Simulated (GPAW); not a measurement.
# CdO (honeycomb monolayer): G0W0 on several meshes in GPAW

How does the mesh move the gap of CdO (honeycomb monolayer)?

Calculated with GPAW 26.7.0; PBE and many-body steps on it, plane waves.

### Step 1. The starting structure

The cell holds 2 atoms: 1 Cd and 1 O. Its edges and angles: a = 3.657 Å, b = 3.657 Å, c = 11.400 Å, α = 90.0°, β = 90.0°, γ = 120.0°. Vacuum lies along c.

As a file:

```cif
data_structure
_symmetry_space_group_name_H-M 'P 1'
_symmetry_Int_Tables_number 1
_cell_length_a 3.6565
_cell_length_b 3.6565
_cell_length_c 11.4000
_cell_angle_alpha 90.000
_cell_angle_beta 90.000
_cell_angle_gamma 120.000
_cell_volume 132.00
loop_
_atom_site_label
_atom_site_type_symbol
_atom_site_fract_x
_atom_site_fract_y
_atom_site_fract_z
_atom_site_occupancy
Cd1 Cd 0.33333 0.66667 0.49977 1
O2 O 0.66667 0.33333 0.50013 1
```

The structure was relaxed with PBE. The runs that relaxed it are not among those shown.

### Step 2. Empty states on the mesh, 9×9×1 mesh, 224 bands

This step: GPAW 26.7.0; DFT, PBE, plane waves, PAW.

The sums over transitions need many empty states on a uniform mesh; this step solves for them.

run.py reads:

```python
import json
import numpy as np
from gpaw.mpi import world
from gpaw import GPAW

calc = GPAW('gs.gpw').fixed_density(kpts={'size': (9, 9, 1), 'gamma': True},
    nbands=261,
    convergence={'bands': 224},
    txt='nscf.txt')
calc.write('full.gpw', mode='all')
res = {}
kpts = calc.get_ibz_k_points()
res['kpts'] = kpts
res['eigenvalues'] = [calc.get_eigenvalues(kpt=k) for k in range(len(kpts))]
res['n_electrons'] = calc.get_number_of_electrons()

if world.rank == 0:
    with open('result.json', 'w') as f:
        json.dump(res, f, default=lambda x: x.tolist())
```

Run with:

```
$ mpirun -n 8 gpaw python run.py
```

Numbers of over 12 decimals in the logs are rounded to 6 here.

Output:

```text
Diagonalizing LCAO Hamiltonian
Converting LCAO to pw mode
convergence criteria:
- Maximum integral of absolute [eigenst]ate change: 4e-08 eV^2 / valence electron
maximum number of iterations: 100

SCF iterations
|iter     |     time |      energy | eigst |  dens |
|iter:   1|  |             | +4.73 |       |
|iter:   2|  |             | +3.51 |       |
|iter:   3|  |             | +2.59 |       |
[...]
|iter:  15|  |             | -7.09 |       |
|iter:  16|  |             | -7.36 |       |
|iter:  17|  |             | -7.68c|       |
SCF steps: 17
  __  _  _
 | _ |_)|_||  |
 |__||  | ||/\| - 26.7.0

Input parameters:
  mode=PW(ecut=600.0),
  convergence={'bands': 224},
  gpts=array([21, 21, 70]),
  kpts=MonkhorstPack(size=(9, 9, 1), gamma=True),
  maxiter=100,
  nbands=261,
  occupations=Occupations(name='fermi-dirac', width=0.001, fixmagmom=False),
  parallel={},
  xc=XC(name='PBE')
# Writing to full.gpw (mode='all')
  [... matrices ...]

timing:  # [seconds]
  Total: 0.245  # ━━━━━━━━━━━━━━━━━━━━━━━━━━━━━━━━━━━━━━━━━━━━━━━━━━━━━━━━━━━
```

It took 2.2 min on 8 MPI ranks of Arm Neoverse N1, shared host; peak memory 1.8 GiB; 17 min of CPU time.

Numbers from this step:

```yaml
gap: 0.7776 eV
k_of_the_valence_top: 0, 0, 0
k_of_the_conduction_bottom: 0, 0, 0
least_direct_gap: 0.7776 eV
k_points_computed: 12
lowest_point_of_the_top_converged_band_above_the_valence_top: 77.9020 eV
```

On this mesh the gap is 0.778 eV.

### Step 3. 9×9×1

Now the one-shot GW correction: screening in the RPA, then the self-energy of the levels asked for.

This step: G0W0 on PBE, plane waves, PAW.

run.py reads:

```python
import json
import numpy as np
from gpaw.mpi import world
from gpaw.response.g0w0 import G0W0

gw = G0W0('full.gpw',
    filename='gw',
    kpts=[0],
    bands=(7, 11),
    ecut=48,
    nbands=99,
    truncation='2D',
    integrate_gamma='sphere',
    q0_correction=True,
    frequencies={'type': 'nonlinear', 'domega0': 0.15, 'omega2': 15.0},
    eta=0.1,
    nblocksmax=True)
gw.calculate()
res = {mode: {k: v for k, v in r.items() if k != 'sigma_eskwn'}
       for mode, r in gw.all_results.items()}

if world.rank == 0:
    with open('result.json', 'w') as f:
        json.dump(res, f, default=lambda x: x.tolist())
```

Run with:

```
$ mpirun -n 8 gpaw python run.py
```

Output:

```text
Using integrator: PointIntegrator
NonLinearFrequencyDescriptor(from 0.000 to 66.134 eV, 157 points)
Nonperiodic BCs:  [False False  True]
Using integrator: PointIntegrator
NonLinearFrequencyDescriptor(from 0.000 to 66.134 eV, 157 points)
Nonperiodic BCs:  [False False  True]
Applying analytical 2D correction to W:
    Evaluating Gamma point contribution to W on a 13x13x1 grid
  ___  _ _ _
 |   || | | |
 | | || | | |
 |__ ||_____|
 |___|

BZ k-points: Symmetries present (total): 6

  [... matrices ...]
81 k-points: 9 x 9 x 1 Monkhorst-Pack grid
12 k-points in the irreducible part of the Brillouin zone
       k-points in crystal coordinates                weights
   0:     0.00000000    0.00000000    0.00000000          1/81
   1:     0.11111111    0.00000000    0.00000000          6/81
   2:     0.22222222   -0.11111111    0.00000000          6/81
   3:     0.22222222    0.00000000    0.00000000          6/81
   4:     0.33333333   -0.11111111    0.00000000         12/81
   5:     0.33333333    0.00000000    0.00000000          6/81
   6:     0.33333333    0.33333333    0.00000000          2/81
   7:     0.44444444   -0.22222222    0.00000000          6/81
   8:     0.44444444   -0.11111111    0.00000000         12/81
   9:     0.44444444    0.00000000    0.00000000          6/81
          ...
  11:     0.44444444    0.44444444    0.00000000          6/81

Distributing spins, k-points and bands (1 x 1 x 4) over 1 process
Number of blocks: 8

Quasi particle states:
k-points (IBZ indices): [0]
Band range: (7, 11)
  [... matrices ...]
Computational parameters:
Plane wave cut-off: 48 eV
Number of bands: 99
Coulomb cutoff: 2D
Broadening: 0.1 eV

fxc modes: GW
Kernel: RPA
Using full-frequency real axis integration
Summing all q:

Calculating screened Coulomb potential
2D Coulomb truncation
NonLinearFrequencyDescriptor(from 0.000 to 66.134 eV, 157 points)
Removing empty qpoint cache files...

Calculating chi0 body with:
    Ground state adapter containing:
    Number of spins: 1
    Number of kpoints: 81
    Number of irreducible kpoints: 12
    Number of completely occupied states: 9
    Number of partially occupied states: 9
    Occupied states memory: 4.239349 M / cpu

    Linear response parametrization:
    q_c: [0.0, 0.0, 0.0]
    Number of frequency points: 157
    Planewave cutoff: 48.0
    Number of bands: 99
    Number of planewaves: 97
    Broadening (eta): 0.1
    comm.size: 8
    kncomm.size: 1
    blockcomm.size: 8

    Memory estimate of potentially large arrays:
        chi0_wGG: 2.817560 M / cpu
Integrating chi0 body.

Symmetries of q_c:
    Direct symmetries (Uq -> q): 6
    Indirect symmetries (TUq -> q): 6
In total 12 allowed symmetries.

  [... matrices ...]
12 groups of equivalent kpoints. 85.185185% reduction.

Integral kind: spectral function
Integrating chi0 head and wings.

Symmetries of q_c:
    Direct symmetries (Uq -> q): 6
    Indirect symmetries (TUq -> q): 6
In total 12 allowed symmetries.

  [... matrices ...]
12 groups of equivalent kpoints. 85.185185% reduction.

Integral kind: spectral function wings

Calculating chi0 body with:
    Ground state adapter containing:
    Number of spins: 1
    Number of kpoints: 81
    Number of irreducible kpoints: 12
    Number of completely occupied states: 9
    Number of partially occupied states: 9
    Occupied states memory: 4.239349 M / cpu

[... the further q-points ...]

Results:
f:      Occupation numbers
eps:     KS-eigenvalues [eV]
vxc:     KS vxc [eV]
exx:     Exact exchange [eV]
sigma:   Self-energies [eV]
dsigma:  Self-energy derivatives
Z:       Renormalization factors
qp:      QP-energies [eV]

k-point 0 (0): (0.000, 0.000, 0.000)                GW
band       f     eps     vxc     exx   sigma  dsigma       Z      qp
                                                                   GW
   7   1.000  -2.788 -24.235 -28.659   3.620  -0.529   0.654  -3.313
   8   1.000  -2.787 -24.235 -28.659   3.620  -0.529   0.654  -3.313
   9   0.000  -2.010 -11.155  -7.743  -2.272  -0.417   0.706  -1.206
  10   0.000   1.348  -6.937  -4.382  -1.615  -0.424   0.702   2.008
```

Run time: 2.3 min. Hardware: 8 MPI ranks; peak memory 3.3 GiB; 18 min of CPU time.

Numbers from this step:

```yaml
g0w0_gap_on_the_points_computed: 2.107 eV
least_direct_g0w0_gap_on_the_computed_points: 2.107 eV
z_at_the_valence_top: 0.6538
z_at_the_conduction_bottom: 0.7055
starting_gap_on_the_mesh: 0.7776 eV
k_of_the_valence_top: 0, 0, 0
k_of_the_conduction_bottom: 0, 0, 0
```

The gap on the mesh goes from 0.78 eV to 2.11 eV, a correction of +1.33 eV.

### Step 4. Empty states on the mesh, 6×6×1 mesh, 109 bands

This step: DFT, PBE, plane waves, PAW.

run.py reads:

```python
import json
import numpy as np
from gpaw.mpi import world
from gpaw import GPAW

calc = GPAW('gs.gpw').fixed_density(kpts={'size': (6, 6, 1), 'gamma': True},
    nbands=127,
    convergence={'bands': 109},
    txt='nscf.txt')
calc.write('full.gpw', mode='all')
res = {}
kpts = calc.get_ibz_k_points()
res['kpts'] = kpts
res['eigenvalues'] = [calc.get_eigenvalues(kpt=k) for k in range(len(kpts))]
res['n_electrons'] = calc.get_number_of_electrons()

if world.rank == 0:
    with open('result.json', 'w') as f:
        json.dump(res, f, default=lambda x: x.tolist())
```

Run with:

```
$ mpirun -n 8 gpaw python run.py
```

Output:

```text
Diagonalizing LCAO Hamiltonian
Converting LCAO to pw mode
convergence criteria:
- Maximum integral of absolute [eigenst]ate change: 4e-08 eV^2 / valence electron
maximum number of iterations: 100

SCF iterations
|iter     |     time |      energy | eigst |  dens |
|iter:   1|  |             | +4.33 |       |
|iter:   2|  |             | +3.04 |       |
|iter:   3|  |             | +1.94 |       |
[...]
|iter:  15|  |             | -6.94 |       |
|iter:  16|  |             | -7.35 |       |
|iter:  17|  |             | -7.59c|       |
SCF steps: 17
  __  _  _
 | _ |_)|_||  |
 |__||  | ||/\| - 26.7.0

Input parameters:
  mode=PW(ecut=600.0),
  convergence={'bands': 109},
  gpts=array([21, 21, 70]),
  kpts=MonkhorstPack(size=(6, 6, 1), gamma=True),
  maxiter=100,
  nbands=127,
  occupations=Occupations(name='fermi-dirac', width=0.001, fixmagmom=False),
  parallel={},
  xc=XC(name='PBE')
# Writing to full.gpw (mode='all')
  [... matrices ...]

timing:  # [seconds]
  Total: 0.117  # ━━━━━━━━━━━━━━━━━━━━━━━━━━━━━━━━━━━━━━━━━━━━━━━━━━━━━━━━━━━
```

It took 37 s on 8 MPI ranks; peak memory 1.5 GiB; 4.9 min of CPU time.

Numbers from this step:

```yaml
gap: 0.7776 eV
k_of_the_valence_top: 0, 0, 0
k_of_the_conduction_bottom: 0, 0, 0
least_direct_gap: 0.7776 eV
k_points_computed: 7
lowest_point_of_the_top_converged_band_above_the_valence_top: 47.64 eV
```

On this mesh the gap is 0.778 eV.

### Step 5. 6×6×1

This step: G0W0 on PBE, plane waves, PAW.

run.py reads:

```python
import json
import numpy as np
from gpaw.mpi import world
from gpaw.response.g0w0 import G0W0

gw = G0W0('full.gpw',
    filename='gw',
    kpts=[0],
    bands=(7, 11),
    ecut=48,
    nbands=99,
    truncation='2D',
    integrate_gamma='sphere',
    q0_correction=True,
    frequencies={'type': 'nonlinear', 'domega0': 0.15, 'omega2': 15.0},
    eta=0.1,
    nblocksmax=True)
gw.calculate()
res = {mode: {k: v for k, v in r.items() if k != 'sigma_eskwn'}
       for mode, r in gw.all_results.items()}

if world.rank == 0:
    with open('result.json', 'w') as f:
        json.dump(res, f, default=lambda x: x.tolist())
```

Run with:

```
$ mpirun -n 8 gpaw python run.py
```

Output:

```text
Using integrator: PointIntegrator
NonLinearFrequencyDescriptor(from 0.000 to 66.134 eV, 157 points)
Nonperiodic BCs:  [False False  True]
Using integrator: PointIntegrator
NonLinearFrequencyDescriptor(from 0.000 to 66.134 eV, 157 points)
Nonperiodic BCs:  [False False  True]
Applying analytical 2D correction to W:
    Evaluating Gamma point contribution to W on a 19x19x1 grid
  ___  _ _ _
 |   || | | |
 | | || | | |
 |__ ||_____|
 |___|

BZ k-points: Symmetries present (total): 6

  [... matrices ...]
36 k-points: 6 x 6 x 1 Monkhorst-Pack grid + [1/12,1/12,0.000000]
7 k-points in the irreducible part of the Brillouin zone
       k-points in crystal coordinates                weights
   0:     0.00000000    0.00000000    0.00000000          1/36
   1:     0.16666667    0.00000000    0.00000000          6/36
   2:     0.33333333   -0.16666667    0.00000000          6/36
   3:     0.33333333    0.00000000    0.00000000          6/36
   4:     0.33333333    0.33333333    0.00000000          2/36
   5:     0.50000000    0.33333333    0.00000000         12/36
   6:     0.50000000    0.50000000    0.00000000          3/36

Distributing spins, k-points and bands (1 x 1 x 4) over 1 process
Number of blocks: 8

Quasi particle states:
k-points (IBZ indices): [0]
Band range: (7, 11)
  [... matrices ...]
Computational parameters:
Plane wave cut-off: 48 eV
Number of bands: 99
Coulomb cutoff: 2D
Broadening: 0.1 eV

fxc modes: GW
Kernel: RPA
Using full-frequency real axis integration
Summing all q:

Calculating screened Coulomb potential
2D Coulomb truncation
NonLinearFrequencyDescriptor(from 0.000 to 66.134 eV, 157 points)
Removing empty qpoint cache files...

Calculating chi0 body with:
    Ground state adapter containing:
    Number of spins: 1
    Number of kpoints: 36
    Number of irreducible kpoints: 7
    Number of completely occupied states: 9
    Number of partially occupied states: 9
    Occupied states memory: 4.239349 M / cpu

    Linear response parametrization:
    q_c: [1.3877787807814457e-17, 1.3877787807814457e-17, 0.0]
    Number of frequency points: 157
    Planewave cutoff: 48.0
    Number of bands: 99
    Number of planewaves: 97
    Broadening (eta): 0.1
    comm.size: 8
    kncomm.size: 1
    blockcomm.size: 8

    Memory estimate of potentially large arrays:
        chi0_wGG: 2.817560 M / cpu
Integrating chi0 body.

Symmetries of q_c:
    Direct symmetries (Uq -> q): 6
    Indirect symmetries (TUq -> q): 6
In total 12 allowed symmetries.

  [... matrices ...]
7 groups of equivalent kpoints. 80.555556% reduction.

Integral kind: spectral function
Integrating chi0 head and wings.

Symmetries of q_c:
    Direct symmetries (Uq -> q): 6
    Indirect symmetries (TUq -> q): 6
In total 12 allowed symmetries.

  [... matrices ...]
7 groups of equivalent kpoints. 80.555556% reduction.

Integral kind: spectral function wings

Calculating chi0 body with:
    Ground state adapter containing:
    Number of spins: 1
    Number of kpoints: 36
    Number of irreducible kpoints: 7
    Number of completely occupied states: 9
    Number of partially occupied states: 9
[... the further q-points ...]

Results:
f:      Occupation numbers
eps:     KS-eigenvalues [eV]
vxc:     KS vxc [eV]
exx:     Exact exchange [eV]
sigma:   Self-energies [eV]
dsigma:  Self-energy derivatives
Z:       Renormalization factors
qp:      QP-energies [eV]

k-point 0 (0): (0.000, 0.000, 0.000)                GW
band       f     eps     vxc     exx   sigma  dsigma       Z      qp
                                                                   GW
   7   1.000  -2.788 -24.235 -28.742   3.720  -0.609   0.621  -3.277
   8   1.000  -2.787 -24.235 -28.742   3.720  -0.609   0.621  -3.277
   9   0.000  -2.010 -11.155  -7.612  -2.435  -0.541   0.649  -1.291
  10   0.000   1.348  -6.937  -4.376  -1.735  -0.527   0.655   1.889
```

The job ended after 39 s (8 MPI ranks; peak memory 2.6 GiB).

This step gave:

| Item | Value |
| --- | --- |
| G0W0 gap on the points computed | 1.985 eV |
| least direct G0W0 gap on the computed points | 1.985 eV |
| Z at the valence top | 0.6214 |
| Z at the conduction bottom | 0.6490 |
| starting gap on the mesh | 0.7776 eV |
| k of the valence top | 0, 0, 0 |
| k of the conduction bottom | 0, 0, 0 |

Against G0W0 in GPAW (9×9×1 mesh, 99 bands, screening to 48 eV, full frequency, Hilbert transform), the gap moves by −0.122 eV.

### Step 6. The runs together

Times are wall times on 8 MPI ranks of Arm Neoverse N1, shared host, good to a factor of about two.

| run | mesh | bands | screening cutoff (eV) | DFT gap (eV) | gap on the mesh (eV) | direct (eV) | time |
| --- | --- | --- | --- | --- | --- | --- | --- |
| 9×9×1 | 9×9×1 | 99 | 48 | 0.778 | 2.107 | 2.107 | 2.3 min |
| 6×6×1 | 6×6×1 | 99 | 48 | 0.778 | 1.985 | 1.985 | 39 s |

### Step 7. Summary of results

| Quantity | Value |
| --- | --- |
| 9×9×1 | 2.107 eV |
| 6×6×1 | 1.985 eV |
| known limits | not at the basis limit; d shell near the gap, gap tends to lie low; no spin-orbit coupling |

6×6×1: −0.122 eV against 9×9×1. Bands and cutoff are finite, so the gap is not at the basis limit. The miss can reach some tenths of an eV and take either sign; the mesh is an error of its own. These stock PAW sets were not made for GW. In the G0W0 runs levels were corrected at 1 k point alone, so a gap called «on the mesh» is the least over those, and an edge elsewhere would be missed. A d shell, filled or nearly so, lies near the gap. One-shot GW converges very slowly in bands there, not always from below, and on a semilocal start the gap tends to come out low; starts rich in exact exchange can overshoot instead. The many-body steps are scalar-relativistic: spin-orbit coupling is not in them.

[Paths, hosts, dates, memory and timing lines, banners, echoed tables and standing remarks are left out of the program output.]

[Logs are printed without paths, hosts, clocks, repeated set-up lines and the standing remarks that a program may print on its own settings, such as how far it seeks lower states.]

[Runs of the session that timed out or met a known fault of the program may be left out.]

[Hosts, paths, dates, database ids (printed as entryN), source tags and the programs' standing remarks are cut or masked in the printed files.]
